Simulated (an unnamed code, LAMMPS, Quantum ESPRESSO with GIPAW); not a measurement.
# 29Si and 33S NMR of a model of thiosilicate glass

Wanted: shieldings and quadrupolar couplings for each kind of site. The system is a thiosilicate glass of 30 atoms, Si10S20.

## 1. A classical quench

A glass has no crystal structure to start from, so one is made by melting and cooling.

10 SiO2 are placed at random in a cube, melted at 3500 K and cooled at 10 K/ps under a pair potential with partial charges, then annealed from 600 K and put through a short minimisation. The parameters are a working set for making starting structures, not a validated force field for this composition.

Contents of glass.data:

```
glass

30 atoms
2 atom types

0 7.6631 xlo xhi
0 7.6631 ylo yhi
0 7.6631 zlo zhi

Masses

1 28.085 # Si
2 15.999 # O

Atoms # charge

1 1 2.4000 1.1310 6.5377 2.7422
2 1 2.4000 3.0450 2.2320 2.8740
3 1 2.4000 6.3854 2.9118 4.0754
4 1 2.4000 7.6624 0.4533 6.9629
5 1 2.4000 7.1346 4.8343 0.3893
6 1 2.4000 3.9067 0.0497 1.9229
7 1 2.4000 3.8813 5.9732 2.2119
8 1 2.4000 5.9962 1.5141 6.0384
9 1 2.4000 5.5071 6.6143 7.3286
10 1 2.4000 3.9908 5.7080 5.3939
11 2 -1.2000 5.6716 0.5554 1.4952
12 2 -1.2000 5.0488 4.4936 0.5078
13 2 -1.2000 3.0277 4.4619 3.0219
14 2 -1.2000 6.4631 2.4560 1.7600
15 2 -1.2000 3.0987 3.2052 4.3311
16 2 -1.2000 0.8261 3.8878 6.4692
17 2 -1.2000 5.9065 2.2071 0.0330
18 2 -1.2000 3.5318 0.6098 5.2813
19 2 -1.2000 5.5228 4.6322 4.0638
20 2 -1.2000 5.0045 7.3340 3.7999
21 2 -1.2000 2.0783 2.4104 7.5549
22 2 -1.2000 4.7957 1.9324 4.2143
23 2 -1.2000 0.5725 7.0816 5.6210
24 2 -1.2000 0.4573 2.3632 5.4859
[... 3 lines left out ...]
28 2 -1.2000 7.1037 5.4753 4.0636
29 2 -1.2000 7.5635 3.0756 0.1685
30 2 -1.2000 0.8181 4.4034 1.8029
```

Contents of in.glass:

```
units metal
atom_style charge
boundary p p p
read_data glass.data
pair_style hybrid/overlay coul/dsf 0.25 8.0 pedone 5.5
pair_coeff * * coul/dsf
pair_coeff 1 1 pedone 0 1 1 20 # Si-Si
pair_coeff 1 2 pedone 0.340554 2.0067 2.1 1 # Si-O
pair_coeff 2 2 pedone 0.042395 1.379316 3.618701 22 # O-O
neigh_modify every 1 delay 0 check yes one 4000
minimize 1e-6 1e-6 300 3000
reset_timestep 0
timestep 0.001
velocity all create 3500 338 mom yes rot yes
thermo_style custom step temp pe press vol density
thermo 5000
fix 1 all nvt temp 3500 3500 0.1
run 20000
unfix 1
timestep 0.002
thermo 13333
dump 1 all custom 32000 quench.dump id type xs ys zs
dump_modify 1 sort id
fix 2 all nvt temp 3500 300 0.1
run 160000
unfix 2
undump 1
thermo 2500
fix 3 all npt temp 600 300 0.1 iso 1.0 1.0 1.0
run 15000
unfix 3
fix 4 all box/relax iso 0.0
minimize 1e-10 1e-8 2000 20000
write_dump all custom final.dump id type xs ys zs modify sort id
```

On the command line:

```console
lmp -in in.glass -log none -nocite
```

Numbers of over 12 decimals in the logs are rounded to 6 here.

The log of the run:

```text
LAMMPS
  orthogonal box = (0 0 0) to (7.6631 7.6631 7.6631)
  30 atoms
   Step          Temp          E_pair         E_mol          TotEng         Press
         0   0             -207.12586      0             -207.12586      274229.05
       125   0             -529.08924      0             -529.08924     -26075.056
Minimization stats:
  Stopping criterion = energy tolerance
  Energy initial, next-to-last, final =
      -207.12585913139  -529.088884314023  -529.089244098122
   Step          Temp          PotEng         Press          Volume        Density
         0   3500          -529.08924      5066.213       450.001        2.2171097
      5000   2675.9538     -518.34102     -41315.487      450.001        2.2171097
     10000   3155.958      -518.32697     -27601.569      450.001        2.2171097
     15000   3273.8203     -516.3995       50883.206      450.001        2.2171097
     20000   3582.0649     -515.18905     -12012.37       450.001        2.2171097
   Step          Temp          PotEng         Press          Volume        Density
     20000   3582.0649     -515.18905     -12012.37       450.001        2.2171097
     26666   2931.3872     -519.06552     -15083.598      450.001        2.2171097
     39999   3039.7782     -521.80545     -60241.578      450.001        2.2171097
     53332   2880.1615     -519.56257      9200.3885      450.001        2.2171097
     66665   2493.0972     -521.80634     -19614.846      450.001        2.2171097
     79998   3164.065      -523.10467     -5838.3521      450.001        2.2171097
     93331   2018.1514     -526.40535     -25416.683      450.001        2.2171097
    106664   1402.5508     -525.10235     -22458.691      450.001        2.2171097
    119997   1325.9414     -526.76999     -22668.201      450.001        2.2171097
    133330   1452.5666     -527.65714      1807.2718      450.001        2.2171097
    146663   805.82556     -528.64701     -50536.094      450.001        2.2171097
    159996   592.9643      -531.05259     -2730.488       450.001        2.2171097
    173329   428.16365     -532.38691     -20148.951      450.001        2.2171097
    180000   294.91883     -532.31293     -19855.018      450.001        2.2171097
   Step          Temp          PotEng         Press          Volume        Density
    180000   294.91883     -532.31293     -19855.018      450.001        2.2171097
    182500   585.56736     -531.20521      13747.739      436.69983      2.2846393
    185000   566.78209     -531.7811       4479.3768      432.0115       2.309433
    187500   436.27145     -531.54528     -6171.7041      439.25626      2.2713429
    190000   423.04266     -531.78208     -4975.3331      435.4571       2.2911594
    192500   280.28115     -532.1146       1322.8738      436.61127      2.2851027
    195000   313.9472      -532.17453      10856.827      435.97903      2.2884165
WARNING: Energy due to 1 extra global DOFs will be included in minimizer energies
   Step          Temp          PotEng         Press          Volume        Density
    195000   313.9472      -532.17453      10856.827      435.97903      2.2884165
    195013   313.9472      -532.1863       7917.8575      436.74873      2.2843835
Minimization stats:
  Stopping criterion = energy tolerance
  Energy initial, next-to-last, final =
      -532.17453249265  -532.186301613052  -532.186301648498
```

After the quench: O replaced by S; the volume is scaled by 1.9.

## 2. DFT relaxation

Shieldings move by ppm for hundredths of an ångström, so the atoms must first be relaxed by DFT. Cell and atoms are free. D3 dispersion is added for the weak contacts.

This step: DFT, PBE-D3(BJ), plane waves, PAW, scalar-relativistic, relaxation; PAW set soft_1 (unnamed code).

Contents of input.yaml:

```yaml
crystal:
  lattice:
    - [9.397126751, 0.0, 0.0]
    - [0.0, 9.397126751, 0.0]
    - [0.0, 0.0, 9.397126751]
  atoms:
    - { symbol: Si, position: [0.602794, 0.182053, 0.728403] }
    - { symbol: Si, position: [0.131888, 0.416223, 0.462997] }
    - { symbol: Si, position: [0.386176, 0.899535, 0.944363] }
    - { symbol: Si, position: [0.977087, 0.327864, 0.820664] }
    - { symbol: Si, position: [0.481532, 0.54811, 0.538811] }
    - { symbol: Si, position: [0.875495, 0.653644, 0.219664] }
    - { symbol: Si, position: [0.024228, 0.746726, 0.851437] }
    - { symbol: Si, position: [0.737669, 0.857581, 0.562523] }
    - { symbol: Si, position: [0.523963, 0.537905, 0.101616] }
    - { symbol: Si, position: [0.253163, 0.229203, 0.112855] }
    - { symbol: S, position: [0.494223, 0.538631, 0.328316] }
    - { symbol: S, position: [0.520647, 0.367131, 0.650977] }
    - { symbol: S, position: [0.734277, 0.523843, 0.120536] }
    - { symbol: S, position: [0.401082, 0.383103, 0.048476] }
    - { symbol: S, position: [0.201974, 0.291171, 0.301168] }
    - { symbol: S, position: [0.0138, 0.54104, 0.821971] }
    - { symbol: S, position: [0.998839, 0.544275, 0.354686] }
    - { symbol: S, position: [0.033124, 0.302877, 0.605418] }
    - { symbol: S, position: [0.480333, 0.720402, 0.020199] }
    - { symbol: S, position: [0.265085, 0.539144, 0.562997] }
    - { symbol: S, position: [0.225416, 0.826884, 0.84637] }
    - { symbol: S, position: [0.501796, 0.038945, 0.833688] }
    - { symbol: S, position: [0.681979, 0.059746, 0.570181] }
    - { symbol: S, position: [0.585255, 0.713124, 0.609823] }
    - { symbol: S, position: [0.896502, 0.826577, 0.70318] }
    - { symbol: S, position: [0.969076, 0.7578, 0.054688] }
    - { symbol: S, position: [0.101014, 0.240348, 0.956836] }
    - { symbol: S, position: [0.324065, 0.028019, 0.104736] }
    - { symbol: S, position: [0.7902, 0.801072, 0.359882] }
    - { symbol: S, position: [0.771213, 0.262174, 0.829067] }
  symmetry: { detect: false }
kpoints:
  mp_grid: { grid: [1, 1, 1] }
scf:
  occupations: { method: fermi_dirac, width: 0.05 }
hamiltonian:
  xc: pbe
  dispersion: d3bj
  pseudopotentials: { kind: paw, paw: { folder: soft_1 } }
output:
  forces: true
  stress: true
relax:
  f_tol: 0.04
  max_steps: 160
  escape_saddle: false
  cell: { stress_tol: 0.4, fix: [] }
```

On the command line:

```console
dft run input.yaml --threads 4 --pin off --max-ram 14336MiB --backend cpu --events-out ev --progress --plain --runs-dir out
```

The log of the run:

```text
Engine: dft, aarch64-unknown-linux-gnu
Pseudopotentials: kind: paw
Pseudopotential: Si, paw, valence charge 4, recommended cutoff 420 eV (normal), soft_1/Si.paw
Pseudopotential: S, paw, valence charge 6, recommended cutoff 420 eV (normal), soft_1/S.paw
Functional definition: PBE
  parameter kappa = 0.804
  parameter beta = 0.066725
  exchange = pbe_x(kappa = kappa, mu = beta*pi^2/3)
  correlation = pbe_c(beta = beta)
Crystal: 30 atoms, lattice volume = 829.823 Å³
Basis set: ecut = 420 eV, 16279 PW (Γ), exchange–correlation on 128×128×128 points (8 copies of the dense FFT grid, shifted against one another)
Bands: 110, of which v1, the nominal top of the filled ones, is band 80 counted from 1 (79 counted from 0)
Symmetry: 1 space group operations
k-points: 1
Non-local potential: Si, projectors of the file, l = 0: 2, l = 1: 2, l = 2: 1
Non-local potential: S, projectors of the file, l = 0: 2, l = 1: 2, l = 2: 1
PAW form: soft (Blöchl's): semilocal exchange-correlation on the pseudo side does not see the compensation charge
PAW one-centre angular grid: Si, 110 points (default); XC on 64 Gauss nodes
PAW one-centre angular grid: S, 110 points (default); XC on 64 Gauss nodes
Initial density: superposition of atomic densities (chi_scale 0.1, normalization cell, long waves kept (reshape's long-wave potential 0.03 eV rms))
Initial wavefunctions: pseudopotential atomic-orbital guess
Functional: x = pbe(κ = 0.804, μ = 0.219515), c = pbe(β = 0.066725)
SCF iter   1: F=—  HF=-24405.862454 eV  |F-HF|=—  |Δ(HF+E_count)|=         —  Δρ=4.07e-2  dr2=1.54e1  ethr=3.10e-3  ⟨swp⟩=10.0  Hψ=720  notcnv=0  defer=20
preconditioner: auto → Resta (q_TF=auto, 2.074 Å⁻¹)  ε∞=3.4  [insulator: Δε(μ)=0.960 eV  Ē_g=10.603 eV  σ=0.050 eV  W_gap=1.00  n_scr=122 (ndim 8)  ℏωp=16.3 eV  f_vac=0.164  D(μ)=0.01/eV (n_scr^D=0)  ε∞_Penn≈3.4]
SCF iter   2: F=—  HF=-24401.566207 eV  |F-HF|=—  |Δ(HF+E_count)|=    4.30e0  Δρ=1.94e-2  dr2=2.87e0  ethr=3.10e-3  ⟨swp⟩=3.0  Hψ=213  notcnv=0  defer=22
SCF iter   3: F=—  HF=-24400.878401 eV  |F-HF|=—  |Δ(HF+E_count)|=   6.88e-1  Δρ=3.74e-3  dr2=1.24e-1  ethr=1.80e-3  ⟨swp⟩=3.0  Hψ=175  notcnv=0  defer=22
SCF iter   4: F=—  HF=-24400.894676 eV  |F-HF|=—  |Δ(HF+E_count)|=   1.63e-2  Δρ=9.06e-4  dr2=1.67e-2  ethr=7.72e-5  ⟨swp⟩=2.0  Hψ=149  notcnv=0  defer=22
SCF iter   5: F=—  HF=-24400.899641 eV  |F-HF|=—  |Δ(HF+E_count)|=   4.97e-3  Δρ=4.14e-4  dr2=4.22e-3  ethr=1.05e-5  ⟨swp⟩=2.0  Hψ=148  notcnv=0  defer=22
SCF iter   6: F=—  HF=-24400.900452 eV  |F-HF|=—  |Δ(HF+E_count)|=   8.11e-4  Δρ=1.85e-4  dr2=7.47e-4  ethr=2.64e-6  ⟨swp⟩=2.0  Hψ=149  notcnv=0  defer=22
SCF iter   7: F=—  HF=-24400.900409 eV  |F-HF|=—  |Δ(HF+E_count)|=   4.33e-5  Δρ=5.66e-5  dr2=7.06e-5  ethr=4.67e-7  ⟨swp⟩=2.0  Hψ=169  notcnv=0  defer=22
SCF iter   8: F=—  HF=-24400.900789 eV  |F-HF|=—  |Δ(HF+E_count)|=   3.80e-4  Δρ=1.85e-5  dr2=6.89e-6  ethr=4.41e-8  ⟨swp⟩=2.0  Hψ=148  notcnv=0  defer=22
SCF iter   9: F=—  HF=-24400.900782 eV  |F-HF|=—  |Δ(HF+E_count)|=   7.06e-6  Δρ=6.48e-6  dr2=9.85e-7  ethr=4.31e-9  ⟨swp⟩=2.0  Hψ=152  notcnv=0  defer=22
SCF iter  10: F=—  HF=-24400.900781 eV  |F-HF|=—  |Δ(HF+E_count)|=   8.35e-7  Δρ=2.44e-6  dr2=1.39e-7  ethr=6.15e-10  ⟨swp⟩=2.0  Hψ=162  notcnv=0  defer=22
SCF iter  11: F=-24400.900781 eV  HF=-24400.900781 eV  |F-HF|=1.09e-8  |Δ(HF+E_count)|=   5.48e-8  Δρ=8.87e-7  dr2=1.75e-8  ethr=6.25e-11  ⟨swp⟩=5.0  Hψ=411  notcnv=0
SCF 1 converged in 11 iterations: F = -24400.900781 eV  dr2 = 1.75e-8
[... from here on, the SCF cycles and remarks between the steps are left out, and one step in 2 is shown ...]
relax step   1: F+E_penalty+E_count = -24400.90078095 eV  Δ(F+E_penalty+E_count) = +0.000e0 eV  max|allowed force component| = 4.209e0 eV/Å  Δτ_max = 0.0000 Å  P = +12.449 GPa  Ω = 829.823 Å³  (11 SCF iters, dr2 threshold 1.00e-7 eV, accepted)
[...]
SCF converged after 4 iterations
Free energy (F): -24422.573608 eV
Harris-Foulkes:  -24422.573608 eV  (|F-HF|=1.74e-8)
Internal energy: -24422.573608 eV  (E = F + TS)
E sigma→0 (E₀):  -24422.573608 eV
Fermi energy:    4.876331 eV
--- Per-component energies (eV) ---
  E_band       = -322.915758
  E_kinetic    = 2544.601738
  E_local      = -4160.822293  (includes V_loc(G=0)·N_el)
  E_nonlocal   = 907.330283
  E_hartree    = 1365.421870
  E_xc         = -2345.998044
  E_vxc        = -2135.544316  (∫ρ·V_xc dr)
  E_paw        = -17285.740920  (= ΣΔE_a)
  E_vpaw       = -209.327067  (= ΣTr[D̂ρ^β])
  E_aug_tail   = 0.000347  (compensation charges beyond the density's cutoff)
  E_ewald      = -5439.609256
  E_disp       = -7.757331  (pairwise vdW)
  E_smearing   = -0.000000  (= −TS)
  E_closure    = -0.000000  (closes the sum)
  Σ components = -24422.573608   (vs F -24422.573608, Δ=0.00e0)
--- Forces (eV/Å), atoms counted from 1 ---
  atom   1  Si     0.00776410     0.01518408    -0.00933578
  atom   2  Si    -0.02231548    -0.01161618    -0.02583189
  atom   3  Si     0.01011906     0.01942917    -0.00121547
  atom   4  Si     0.01728086    -0.00707544    -0.00596903
  atom   5  Si     0.03507169    -0.02392489    -0.01055656
  atom   6  Si    -0.00950790    -0.01153590    -0.01186967
  atom   7  Si     0.01744069    -0.02898815     0.01480969
  atom   8  Si    -0.02492071    -0.00280963    -0.01731307
  atom   9  Si    -0.01723089    -0.01815749    -0.00289529
  atom  10  Si     0.01402364    -0.00397421     0.00411314
  atom  11  S      0.00083386     0.00279786    -0.00483011
  atom  12  S     -0.01354444     0.01145984     0.01330811
  atom  13  S      0.02346698    -0.00579600     0.00426729
  atom  14  S     -0.00499597    -0.00525031    -0.00148467
[...]
atom  26  S      0.00225846     0.01883647    -0.02901889
  atom  27  S      0.02732700    -0.00396262     0.02427089
  atom  28  S     -0.01184711     0.02501187    -0.00714770
  atom  29  S      0.00314473    -0.01084628    -0.02272786
  atom  30  S     -0.00441503    -0.00300768     0.00604698
  max |Σ_I F_I| component: 2.69e-5 eV/Å
--- Stress (GPa, compression-positive) ---
       -0.011201      -0.006535      -0.023120
       -0.006535      -0.024602       0.005387
       -0.023120       0.005387      -0.029689
  P = ⅓ Tr σ = -0.0218 GPa (-0.218 kbar)
--- Relaxed structure (38 steps of the walk, 38 accepted, 1 SCFs on fresh bases) ---
  F+E_penalty+E_count = -24422.57360765 eV   max|allowed force component| = 3.507e-2 eV/Å   (the final SCF, on the basis selected at the relaxed cell)
  cell:  # Å, volume = 695.9283 Å³
    - [9.444885, -0.614853, -0.511239]
    - [-0.614853, 8.609720, 0.385310]
    - [-0.511239, 0.385310, 8.640234]
  atoms:
    - { symbol: Si, position: [0.606987, 0.177301, 0.631792] }
    - { symbol: Si, position: [0.127949, 0.349604, 0.489493] }
    - { symbol: Si, position: [0.380776, 0.971469, 0.910879] }
    - { symbol: Si, position: [0.954051, 0.304070, 0.815344] }
    - { symbol: Si, position: [0.480279, 0.535086, 0.501327] }
    - { symbol: Si, position: [0.889246, 0.617330, 0.270863] }
    - { symbol: Si, position: [0.027549, 0.721270, 0.898477] }
    - { symbol: Si, position: [0.763639, 0.814439, 0.605866] }
    - { symbol: Si, position: [0.518773, 0.635524, 0.109410] }
    - { symbol: Si, position: [0.245721, 0.268787, 0.120954] }
    - { symbol: S, position: [0.477643, 0.718845, 0.318090] }
    - { symbol: S, position: [0.570891, 0.345079, 0.430140] }
    - { symbol: S, position: [0.711307, 0.531360, 0.107137] }
    - { symbol: S, position: [0.342704, 0.479780, -0.000703799] }
    - { symbol: S, position: [0.222959, 0.198362, 0.362034] }
    - { symbol: S, position: [-0.028331, 0.545553, 0.732128] }
    - { symbol: S, position: [0.918885, 0.394893, 0.391139] }
    - { symbol: S, position: [0.058134, 0.176320, 0.670637] }
    - { symbol: S, position: [0.567136, 0.856969, -0.023264] }
    - { symbol: S, position: [0.276737, 0.530690, 0.587760] }
    - { symbol: S, position: [0.222000, 0.806920, 0.799453] }
    - { symbol: S, position: [0.398143, 0.126356, 0.703432] }
    - { symbol: S, position: [0.680042, 0.020141, 0.490955] }
    - { symbol: S, position: [0.616328, 0.627790, 0.694228] }
    - { symbol: S, position: [0.872975, 0.878712, 0.829546] }
    - { symbol: S, position: [1.073363, 0.705796, 0.147305] }
    - { symbol: S, position: [0.019008, 0.245445, 1.054231] }
    - { symbol: S, position: [0.363310, 0.071539, 0.121177] }
    - { symbol: S, position: [0.895658, 0.809097, 0.413996] }
    - { symbol: S, position: [0.730030, 0.240621, 0.842703] }
```

It took 76 s on 4 threads of Arm Neoverse V1, shared host; peak memory 0.64 GiB; 4.6 min of CPU time.

The steps of the relaxation (22 of 39):

```csv
step,energy less that of the first step (eV),largest force component (eV/Å),pressure (GPa),volume (Å³)
1,0.0000,4.2094,12.45,829.82
3,-14.1531,1.0556,-0.29,882.83
5,-16.6528,0.5662,-0.90,836.31
6,-17.1623,0.4110,-0.41,816.76
8,-18.0119,0.4121,-0.24,795.94
10,-18.5997,0.2478,-0.31,780.67
12,-18.9857,0.2967,-0.11,757.69
14,-19.1873,0.3299,-0.08,751.26
15,-19.2885,0.2930,-0.08,750.00
17,-19.5349,0.2371,-0.17,745.92
19,-19.8087,0.2158,-0.23,736.14
21,-19.9878,0.0985,-0.06,720.74
23,-20.0131,0.2146,-0.18,718.60
25,-20.1670,0.2875,-0.36,724.24
26,-20.2773,0.3073,-0.48,726.03
28,-20.5477,0.4706,-0.30,722.36
30,-20.8475,0.7354,-0.39,716.80
32,-21.2807,0.3348,-0.14,705.60
34,-21.5816,0.1559,-0.07,696.71
35,-21.6441,0.1626,-0.05,692.96
37,-21.6672,0.1425,0.00,693.83
39*,-21.6728,0.0351,-0.02,695.93
```

Relaxation steps marked * repeat the geometry before them on a plane-wave basis chosen anew for their cell, so energy and pressure can jump there. Other such steps can lie between the rows shown.

```csv
cell as run,before,after,change
a (Å),9.397,9.479,+0.9 %
b (Å),9.397,8.640,-8.1 %
c (Å),9.397,8.664,-7.8 %
α (°),90.00,84.66,-5.9 %
β (°),90.00,96.63,+7.4 %
γ (°),90.00,97.93,+8.8 %
volume (Å³/atom),27.66,23.20,-16.1 %
```

The atoms that moved most (Å, as changes of fractional coordinates times the final cell):

```csv
atom,dx,dy,dz,length
S12,0.601,-0.306,-1.942,2.056
S22,-0.966,0.766,-1.039,1.612
S11,-0.262,1.558,-0.010,1.580
S17,-0.682,-1.223,0.298,1.432
S19,0.758,1.106,-0.367,1.390
S26,0.970,-0.476,0.727,1.302
S25,-0.319,0.512,1.124,1.276
S18,0.281,-1.080,0.502,1.223
```

The relaxed structure:

```xyz
30
Lattice="9.4449 -0.6149 -0.5112 -0.6149 8.6097 0.3853 -0.5112 0.3853 8.6402" Properties=species:S:1:pos:R:3 pbc="T T T"
Si    5.3009    1.3967    5.2168
Si    0.7433    3.1199    4.2986
Si    2.5334    8.4809    8.0499
Si    8.4071    2.3455    6.6742
Si    3.9509    4.5048    4.2922
Si    7.8808    4.8726    2.1236
Si   -0.6426    6.5392    8.0269
Si    6.4020    6.7760    5.1582
Si    4.4531    5.1949    0.9250
Si    2.0937    2.2097    1.0230
S     3.9067    6.0179    2.7812
S     4.9599    2.7858    3.5576
S     6.3367    4.1788    0.7668
S     2.9422    3.9198    0.0036
S     1.7988    1.7103    3.0905
S    -0.9773    4.9966    6.5505
S     8.2360    2.9857    3.0619
S     0.0978    1.7407    5.8327
S     4.8415    7.0206   -0.1607
S     1.9870    4.6254    5.1414
S     1.1919    7.1189    7.1049
S     3.3231    1.1141    5.9230
S     6.1595   -0.0555    3.9021
S     5.0802    5.2936    5.9251
S     7.2808    7.3483    7.0597
S     9.6285    5.4735    0.9960
S    -0.5103    2.5077    9.1937
S     3.3255    0.4392    0.8888
S     7.7503    6.5749    3.4309
S     6.3163    1.9475    7.0006
```

(Part 1 of 3 ends here.)

[Banner, clock, file and message-heading lines were taken out of the pw.x and gipaw.x logs.]

[Logs are printed without paths, hosts, clocks, repeated set-up lines and the standing remarks that a program may print on its own settings, such as how far it seeks lower states.]

[Hosts, paths, dates, database ids (printed as entryN), source tags and the programs' standing remarks are cut or masked in the printed files.]

[Where a shifted k mesh is named, it is that of the shielding runs; field gradients and relaxations by the unnamed code can have run on the unshifted mesh.]

[This study's Quantum ESPRESSO runs used a patched development version (8.0dev).]
